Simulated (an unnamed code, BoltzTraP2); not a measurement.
# Strain and the band edges of ZrC (invented, zincblende type)

Aim: how do the band edges of ZrC (invented, zincblende type) move and split under small strains? The cell was relaxed beforehand at this level; its volume lies 28.1 % under that of the starting entry.

Method: DFT PBE, scalar-relativistic, plane waves, PAW, in the unnamed code.

This is a report of a sequence of runs, with most program output left out.

**1. The starting structure**

It takes space group F-43m (No. 216, cubic). Conventional cell: a = 5.091 Å, b = 5.091 Å, c = 5.091 Å, α = 90.00°, β = 90.00°, γ = 90.00°. Nearest to Zr lie 4 C at 2.20 Å. C has 4 Zr at 2.20 Å nearest. Farther neighbours are not listed.

**2. Tighter thresholds**

The runs that follow take small differences, which need a base closer to rest than an ordinary relaxation gives.

Contents of input.yaml:

```yaml
crystal:
  lattice:
    - [0.0, 2.5452753971, 2.5452753971]
    - [2.5452753971, 0.0, 2.5452753971]
    - [2.5452753971, 2.5452753971, 0.0]
  atoms:
    - { symbol: Zr, position: [0.0, 0.0, 0.0] }
    - { symbol: C, position: [0.75, 0.75, 0.75] }
kpoints:
  mp_grid: { grid: [12, 12, 12] }
hamiltonian:
  xc: pbe
scf:
  occupations: { method: fixed }
output:
  forces: true
  stress: true
  eigenvalues: true
relax:
  adjacent_minimum: "off"
  f_tol: 0.001
  max_steps: 60
  cell: { stress_tol: 0.01 }
```

Started as:

```
$ dft run input.yaml --threads 2 --pin off --max-ram 5120MiB --backend cpu --events-out ev --progress --plain --runs-dir out
```

The job ended after 3.1 s (2 threads of Arm Neoverse V2, shared host; peak memory 0.33 GiB).

Little changed from the start: no atom moved by 0.005 Å and no cell edge by 0.1 %.

This step gave:

| Quantity | Value |
| --- | --- |
| free energy | -4435.2600 eV |
| pressure | 0.001236 GPa |
| energy per atom | -2217.6300 eV |
| volume per atom | 16.49 Å³ |
| VBM k | 0, -0.5, -0.5 |
| CBM k | 0, 0.4167, -0.4167 |
| gap on the ground-state mesh | 0.4901 eV |
| direct gap on the ground-state mesh | 0.5686 eV |

**3. Curvature at the band edges**

Central differences along 13 directions give the curvature at each extremum. Two step lengths are used, which the caption names.

input.yaml, the sections that differ from step 2:

```yaml
scf:
  occupations: { method: gaussian, width: 0.01 }
  n_extra_bands: 8
output:
  eigenvalues: true
  eigenstates:
    kpoints:
      - [0.0, 0.407019189, -0.407019189]
      - [0.0, 0.410259934, -0.403778444]
      - [0.003240745, 0.407019189, -0.403778444]
      - [0.003240745, 0.410259934, -0.407019189]
      - [0.002291553, 0.409310742, -0.402436083]
      - [-0.002291553, 0.409310742, -0.407019189]
      - [0.002291553, 0.411602295, -0.404727636]
      - [-0.002291553, 0.407019189, -0.404727636]
      [... 204 more points cut here ...]
checkpoint:
  read: start.run
  write: ck
  compress: false
  write_wavefunctions: false
  write_every: 100000
# crystal, kpoints, hamiltonian: as in step 2
# relax: removed
```

It took 4.6 s on 2 threads; peak memory 0.32 GiB.

Numbers from this step:

```yaml
gap: 0.4806 eV
least_direct_gap_at_the_extrema: 0.5627 eV
```

Principal masses from central differences at 0.008 and 0.03 1/Å; none where several bands meet, where no mass tensor could be fitted or where the gap at the point is too small for a parabola; further search points (duplicates, points on the flank of a listed extremum, points without a mass tensor) are left out. Band extrema:

```csv
band,point,k1,k2,k3,valleys in the zone,degeneracy,E - E_VBM (eV),direct gap there (eV),m1 (m_e),m2 (m_e),m3 (m_e),DOS mass of one valley (m_e),conductivity mass (m_e),non-parabolicity (1/eV)
conduction,"(0.09,-0.56,-0.35)",0.0888,0.4418,-0.353,24,1,0.4806,0.5627,0.2,0.365,11.4,0.94,0.383,-
conduction,Γ-X 0.83,0,0.4169,0.4169,6,1,0.6071,0.8614,0.473,0.473,1.78,0.735,0.626,-
valence,X,0,-0.5,-0.5,3,2,0,0.6352,-,-,-,-,-,-
```

The refined gap is 0.481 eV, 9 meV under the value on the ground-state mesh, which misses an extremum.

**4. Strained cell: uniform, +0.5 %**

Uniform scaling of the cell gives the volume potentials and the stiffness against it.

The cell differs from the one that the last finished run ended in (a 3.600 → 3.618 Å, b 3.600 → 3.618 Å, c 3.600 → 3.618 Å).

Contents of input.yaml:

```yaml
crystal:
  lattice:
    - [0.0, 2.5580017741, 2.5580017741]
    - [2.5580017741, 0.0, 2.5580017741]
    - [2.5580017741, 2.5580017741, 0.0]
  atoms:
    - { symbol: Zr, position: [0.0, 0.0, 0.0] }
    - { symbol: C, position: [0.75, 0.75, 0.75] }
kpoints:
  mp_grid: { grid: [10, 10, 10] }
hamiltonian:
  xc: pbe
scf:
  occupations: { method: gaussian, width: 0.01 }
  n_extra_bands: 7
output:
  forces: true
  stress: true
  eigenvalues: true
  eigenstates:
    kpoints:
      - [0.0, -0.407019189, 0.407019189]
      - [-0.407019189, 0.0, 0.407019189]
      - [-0.407019189, 0.407019189, 0.0]
      - [-0.407019189, 0.185961622, -0.407019189]
      - [-0.407019189, -0.407019189, 0.185961622]
      - [0.185961622, -0.407019189, -0.407019189]
      - [-0.088805063, -0.44176808, 0.352963017]
      - [-0.44176808, -0.088805063, 0.352963017]
      - [-0.088805063, 0.352963017, -0.44176808]
      - [-0.44176808, 0.352963017, -0.088805063]
      - [0.352963017, -0.088805063, -0.44176808]
      - [0.352963017, -0.44176808, -0.088805063]
      - [0.0, 0.416898912, 0.416898912]
      - [0.416898912, 0.0, 0.416898912]
      - [0.416898912, 0.416898912, 0.0]
      - [0.0, 0.5, 0.5]
      - [0.5, 0.0, 0.5]
      - [0.5, 0.5, 0.0]
  write_potential: true
  volumetric_format: npy
```

The job ended after 2 s (2 threads; peak memory 0.34 GiB).

From the run's Fermi level; bands 1 to 8 are filled. Levels at the listed points:

```csv
k1,k2,k3,band 6 (eV),band 7 (eV),band 8 (eV),band 9 (eV),band 10 (eV),band 11 (eV)
0,-0.407,0.407,-3.429,-0.5751,-0.5026,0.2442,3.478,3.737
-0.407,0,0.407,-3.429,-0.5751,-0.5026,0.2442,3.478,3.737
-0.407,0.407,0,-3.429,-0.5751,-0.5026,0.2442,3.478,3.737
-0.407,0.186,-0.407,-3.429,-0.5751,-0.5026,0.2442,3.478,3.737
-0.407,-0.407,0.186,-3.429,-0.5751,-0.5026,0.2442,3.478,3.737
0.186,-0.407,-0.407,-3.429,-0.5751,-0.5026,0.2442,3.478,3.737
-0.0888,-0.4418,0.353,-3.264,-0.9771,-0.3307,0.2419,3.11,4.011
-0.4418,-0.0888,0.353,-3.264,-0.9771,-0.3307,0.2419,3.11,4.011
-0.0888,0.353,-0.4418,-3.264,-0.9771,-0.3307,0.2419,3.11,4.011
-0.4418,0.353,-0.0888,-3.264,-0.9771,-0.3307,0.2419,3.11,4.011
0.353,-0.0888,-0.4418,-3.264,-0.9771,-0.3307,0.2419,3.11,4.011
0.353,-0.4418,-0.0888,-3.264,-0.9771,-0.3307,0.2419,3.11,4.011
0,0.4169,0.4169,-3.805,-0.4988,-0.4988,0.3656,4.023,4.724
0.4169,0,0.4169,-3.805,-0.4988,-0.4988,0.3656,4.023,4.724
0.4169,0.4169,0,-3.805,-0.4988,-0.4988,0.3656,4.023,4.724
0,0.5,0.5,-3.822,-0.2505,-0.2505,0.3888,4.133,4.286
0.5,0,0.5,-3.822,-0.2505,-0.2505,0.3888,4.133,4.286
0.5,0.5,0,-3.822,-0.2505,-0.2505,0.3888,4.133,4.286
```

The pressure is -2.13 GPa.

The run ends at a pressure of -2.13 GPa.

**5. Strained cell: uniform, -0.5 %**

The same strain reversed: the difference of the two runs gives the linear term.

The cell differs from the one that the last finished run ended in (a 3.618 → 3.582 Å, b 3.618 → 3.582 Å, c 3.618 → 3.582 Å).

Edit input.yaml of step 4 so:

```diff
@@ -2,5 +2,5 @@
   lattice:
-    - [0.0, 2.5580017741, 2.5580017741]
-    - [2.5580017741, 0.0, 2.5580017741]
-    - [2.5580017741, 2.5580017741, 0.0]
+    - [0.0, 2.5325490201, 2.5325490201]
+    - [2.5325490201, 0.0, 2.5325490201]
+    - [2.5325490201, 2.5325490201, 0.0]
   atoms:
```

Elapsed: 1.5 s, on 2 threads; peak memory 0.34 GiB; 2.9 s of CPU time.

From the run's Fermi level; bands 1 to 8 are filled. Levels at the listed points:

```csv
k1,k2,k3,band 6 (eV),band 7 (eV),band 8 (eV),band 9 (eV),band 10 (eV),band 11 (eV)
0,-0.407,0.407,-3.539,-0.5795,-0.484,0.2323,3.584,3.863
-0.407,0,0.407,-3.539,-0.5795,-0.484,0.2323,3.584,3.863
-0.407,0.407,0,-3.539,-0.5795,-0.484,0.2323,3.584,3.863
-0.407,0.186,-0.407,-3.539,-0.5795,-0.484,0.2323,3.584,3.863
-0.407,-0.407,0.186,-3.539,-0.5795,-0.484,0.2323,3.584,3.863
0.186,-0.407,-0.407,-3.539,-0.5795,-0.484,0.2323,3.584,3.863
-0.0888,-0.4418,0.353,-3.368,-0.9879,-0.3208,0.2346,3.204,4.148
-0.4418,-0.0888,0.353,-3.368,-0.9879,-0.3208,0.2346,3.204,4.148
-0.0888,0.353,-0.4418,-3.368,-0.9879,-0.3208,0.2346,3.204,4.148
-0.4418,0.353,-0.0888,-3.368,-0.9879,-0.3208,0.2346,3.204,4.148
0.353,-0.0888,-0.4418,-3.368,-0.9879,-0.3208,0.2346,3.204,4.148
0.353,-0.4418,-0.0888,-3.368,-0.9879,-0.3208,0.2346,3.204,4.148
0,0.4169,0.4169,-3.927,-0.4969,-0.4969,0.3637,4.16,4.884
0.4169,0,0.4169,-3.927,-0.4969,-0.4969,0.3637,4.16,4.884
0.4169,0.4169,0,-3.927,-0.4969,-0.4969,0.3637,4.16,4.884
0,0.5,0.5,-3.947,-0.2365,-0.2365,0.3972,4.276,4.438
0.5,0,0.5,-3.947,-0.2365,-0.2365,0.3972,4.276,4.438
0.5,0.5,0,-3.947,-0.2365,-0.2365,0.3972,4.276,4.438
```

The pressure is 2.26 GPa.

The run ends at a pressure of 2.26 GPa.

**6. Strained cell: along z, +0.5 %**

A stretch along z lowers the symmetry: it can split degenerate edges and shift valleys on the z axis against those on x and y.

The cell differs from the one that the last finished run ended in (a 3.582 → 3.609 Å, b 3.582 → 3.609 Å, c 3.582 → 3.600 Å).

Edit input.yaml of step 5 so:

```diff
@@ -2,5 +2,5 @@
   lattice:
-    - [0.0, 2.5325490201, 2.5325490201]
-    - [2.5325490201, 0.0, 2.5325490201]
-    - [2.5325490201, 2.5325490201, 0.0]
+    - [0.0, 2.5452753971, 2.5580017741]
+    - [2.5452753971, 0.0, 2.5580017741]
+    - [2.5452753971, 2.5452753971, 0.0]
   atoms:
```

Run time: 2.9 s. Hardware: 2 threads; peak memory 0.35 GiB; 5.6 s of CPU time.

From the run's Fermi level; bands 1 to 8 are filled. Levels at the listed points:

```csv
k1,k2,k3,band 6 (eV),band 7 (eV),band 8 (eV),band 9 (eV),band 10 (eV),band 11 (eV)
0,-0.407,0.407,-3.466,-0.584,-0.5007,0.2444,3.51,3.785
-0.407,0,0.407,-3.466,-0.584,-0.5007,0.2444,3.51,3.785
-0.407,0.407,0,-3.468,-0.5673,-0.494,0.2281,3.513,3.76
-0.407,0.186,-0.407,-3.466,-0.584,-0.5007,0.2444,3.51,3.785
-0.407,-0.407,0.186,-3.468,-0.5673,-0.494,0.2281,3.513,3.76
0.186,-0.407,-0.407,-3.466,-0.584,-0.5007,0.2444,3.51,3.785
-0.0888,-0.4418,0.353,-3.298,-0.9815,-0.324,0.237,3.139,4.039
-0.4418,-0.0888,0.353,-3.298,-0.9815,-0.324,0.237,3.139,4.039
-0.0888,0.353,-0.4418,-3.3,-0.9906,-0.3451,0.2507,3.145,4.08
-0.4418,0.353,-0.0888,-3.301,-0.9753,-0.3189,0.2263,3.133,4.044
0.353,-0.0888,-0.4418,-3.3,-0.9906,-0.3451,0.2507,3.145,4.08
0.353,-0.4418,-0.0888,-3.301,-0.9753,-0.3189,0.2263,3.133,4.044
0,0.4169,0.4169,-3.846,-0.5186,-0.4919,0.3735,4.063,4.787
0.4169,0,0.4169,-3.846,-0.5186,-0.4919,0.3735,4.063,4.787
0.4169,0.4169,0,-3.849,-0.4894,-0.4894,0.3426,4.071,4.755
0,0.5,0.5,-3.864,-0.2628,-0.2432,0.4009,4.17,4.351
0.5,0,0.5,-3.864,-0.2628,-0.2432,0.4009,4.17,4.351
0.5,0.5,0,-3.867,-0.2368,-0.2368,0.3673,4.181,4.318
```

At this level the gap is 0.47 eV on the k-mesh of the self-consistent run, which can miss the band edges.

**7. Strained cell: along z, -0.5 %**

The opposite sign, so that central differences cancel the even orders.

The cell differs from the one that the last finished run ended in (a 3.609 → 3.591 Å, b 3.609 → 3.591 Å, γ 59.8 → 60.2°).

Edit input.yaml of step 6 so:

```diff
@@ -2,4 +2,4 @@
   lattice:
-    - [0.0, 2.5452753971, 2.5580017741]
-    - [2.5452753971, 0.0, 2.5580017741]
+    - [0.0, 2.5452753971, 2.5325490201]
+    - [2.5452753971, 0.0, 2.5325490201]
     - [2.5452753971, 2.5452753971, 0.0]
```

It took 2.7 s on 2 threads; peak memory 0.35 GiB; 5.3 s of CPU time.

From the run's Fermi level; bands 1 to 8 are filled. Levels at the listed points:

```csv
k1,k2,k3,band 6 (eV),band 7 (eV),band 8 (eV),band 9 (eV),band 10 (eV),band 11 (eV)
0,-0.407,0.407,-3.508,-0.5787,-0.494,0.2255,3.543,3.806
-0.407,0,0.407,-3.508,-0.5787,-0.494,0.2255,3.543,3.806
-0.407,0.407,0,-3.506,-0.5945,-0.501,0.242,3.541,3.832
-0.407,0.186,-0.407,-3.508,-0.5787,-0.494,0.2255,3.543,3.806
-0.407,-0.407,0.186,-3.506,-0.5945,-0.501,0.242,3.541,3.832
0.186,-0.407,-0.407,-3.508,-0.5787,-0.494,0.2255,3.543,3.806
-0.0888,-0.4418,0.353,-3.34,-0.9915,-0.3355,0.2326,3.167,4.111
-0.4418,-0.0888,0.353,-3.34,-0.9915,-0.3355,0.2326,3.167,4.111
-0.0888,0.353,-0.4418,-3.338,-0.9817,-0.3144,0.2187,3.16,4.07
-0.4418,0.353,-0.0888,-3.337,-0.9972,-0.3403,0.2433,3.173,4.107
0.353,-0.0888,-0.4418,-3.338,-0.9817,-0.3144,0.2187,3.16,4.07
0.353,-0.4418,-0.0888,-3.337,-0.9972,-0.3403,0.2433,3.173,4.107
0,0.4169,0.4169,-3.893,-0.5117,-0.4846,0.3481,4.108,4.816
0.4169,0,0.4169,-3.893,-0.5117,-0.4846,0.3481,4.108,4.816
0.4169,0.4169,0,-3.89,-0.5137,-0.5137,0.3797,4.105,4.845
0,0.5,0.5,-3.912,-0.2516,-0.2319,0.377,4.214,4.382
0.5,0,0.5,-3.912,-0.2516,-0.2319,0.377,4.214,4.382
0.5,0.5,0,-3.908,-0.2577,-0.2577,0.4114,4.221,4.397
```

The run ends at a pressure of 0.74 GPa.

**8. Strained cell: shear along [111], +0.5 %**

A shear along [111] gives the trigonal potential and C44. The ions follow it, since the sublattices can shift against each other.

The cell differs from the one that the last finished run ended in (a 3.591 → 3.618 Å, b 3.591 → 3.618 Å, c 3.600 → 3.618 Å, α 59.9 → 59.3°, β 59.9 → 59.3°, γ 60.2 → 59.3°).

Edit input.yaml of step 7 so:

```diff
@@ -2,5 +2,5 @@
   lattice:
-    - [0.0, 2.5452753971, 2.5325490201]
-    - [2.5452753971, 0.0, 2.5325490201]
-    - [2.5452753971, 2.5452753971, 0.0]
+    - [0.025452754, 2.5580017741, 2.5580017741]
+    - [2.5580017741, 0.025452754, 2.5580017741]
+    - [2.5580017741, 2.5580017741, 0.025452754]
   atoms:
@@ -41 +41,5 @@
   volumetric_format: npy
+relax:
+  adjacent_minimum: "off"
+  f_tol: 0.002
+  max_steps: 30
```

Wall time 8 s (2 threads); peak memory 0.37 GiB.

From the run's Fermi level; bands 1 to 8 are filled. Levels at the listed points:

```csv
k1,k2,k3,band 6 (eV),band 7 (eV),band 8 (eV),band 9 (eV),band 10 (eV),band 11 (eV)
0,-0.407,0.407,-3.488,-0.6096,-0.4761,0.2323,3.494,3.809
-0.407,0,0.407,-3.488,-0.6096,-0.4761,0.2323,3.494,3.809
-0.407,0.407,0,-3.488,-0.6096,-0.4761,0.2323,3.494,3.809
-0.407,0.186,-0.407,-3.495,-0.5697,-0.5245,0.2357,3.539,3.788
-0.407,-0.407,0.186,-3.495,-0.5697,-0.5245,0.2357,3.539,3.788
0.186,-0.407,-0.407,-3.495,-0.5697,-0.5245,0.2357,3.539,3.788
-0.0888,-0.4418,0.353,-3.321,-0.993,-0.3277,0.2295,3.14,4.072
-0.4418,-0.0888,0.353,-3.321,-0.993,-0.3277,0.2295,3.14,4.072
-0.0888,0.353,-0.4418,-3.321,-0.993,-0.3277,0.2295,3.14,4.072
-0.4418,0.353,-0.0888,-3.321,-0.993,-0.3277,0.2295,3.14,4.072
0.353,-0.0888,-0.4418,-3.321,-0.993,-0.3277,0.2295,3.14,4.072
0.353,-0.4418,-0.0888,-3.321,-0.993,-0.3277,0.2295,3.14,4.072
0,0.4169,0.4169,-3.873,-0.5252,-0.49,0.3603,4.084,4.784
0.4169,0,0.4169,-3.873,-0.5252,-0.49,0.3603,4.084,4.784
0.4169,0.4169,0,-3.873,-0.5252,-0.49,0.3603,4.084,4.784
0,0.5,0.5,-3.892,-0.2723,-0.2384,0.3917,4.198,4.348
0.5,0,0.5,-3.892,-0.2723,-0.2384,0.3917,4.198,4.348
0.5,0.5,0,-3.892,-0.2723,-0.2384,0.3917,4.198,4.348
```

The relaxation ends 0.5 meV an atom lower, with a largest force component of 2.3e-4 eV/Å.

[end of part 1 of 2]

[Launcher and loader lines and one remark on files are left out of these logs.]

[Logs are printed without paths, hosts, clocks, repeated set-up lines and the standing remarks that a program may print on its own settings, such as how far it seeks lower states.]

[Hosts, paths, dates, database ids (printed as entryN), source tags and the programs' standing remarks are cut or masked in the printed files.]
